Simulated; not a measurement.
# Calculated records

```xyz
4
Lattice="2.257 2.257 0.000 -2.257 2.257 0.000 0.000 0.000 28.430" Properties=species:S:1:pos:R:3 subject="NaF(001) slab, 2 layers: phonons and vibrational spectra" method="DFT PBEsol, scalar-relativistic, plane waves, PAW; PAW set soft_1" program="unnamed code" settings_of_one_run="cutoff 420 eV, 8×8×1 k-mesh, 4×4×1 q-mesh, fixed occupations, PAW set soft 1" cost="6 runs, 2.4 min in all on 8 threads of Arm Neoverse V2, shared host (the runs of this entry)" notes="Values taken over the cell’s volume include its vacuum. The program’s warnings: phonon interpolation lacks dipole term, symmetry narrowed by fft grid and vibrations at or below zero. In a sheet or slab the interpolated bending branch near Γ is rough, since the rotational sum rule isn’t imposed. The interpolation holds no dipole term, so the longitudinal optical branches lack the steep rise from Γ that a polar sheet shows. The PAW files were made for PBE and serve the other functionals too. The starting cell was built on a prototype and not taken from a measurement. These are harmonic frequencies at zero temperature: anharmonic shifts, linewidths and thermal expansion are left out." space_group_after_relaxation_within_0p01_a="P4/nmm" area_per_atom="2.55 Å²" gap_on_the_k_mesh="5.77 eV" highest_optical_mode_at_the_zone_centre_no_lo_to_term="336 cm⁻¹" lowest_optical_zone_centre_mode="102 cm⁻¹" largest_born_charge_third_of_the_trace="-0.856 e" lowest_mode_on_the_q_mesh_acoustic_modes_at_gamma_apart="54.3 cm⁻¹" highest_frequency_on_the_path_or_at_a_solved_wavevector="385 cm⁻¹" imaginary_modes_on_the_4x4x1_q_mesh="none"
F     0.000    2.257    6.480
F     0.000    0.000    8.835
Na    0.000    0.000    6.506
Na    0.000    2.257    8.809
```

[Logs are printed without paths, hosts, clocks, repeated set-up lines and the standing remarks that a program may print on its own settings, such as how far it seeks lower states.]

[Hosts, paths, dates, database ids (printed as entryN), source tags and the programs' standing remarks are cut or masked in the printed files.]
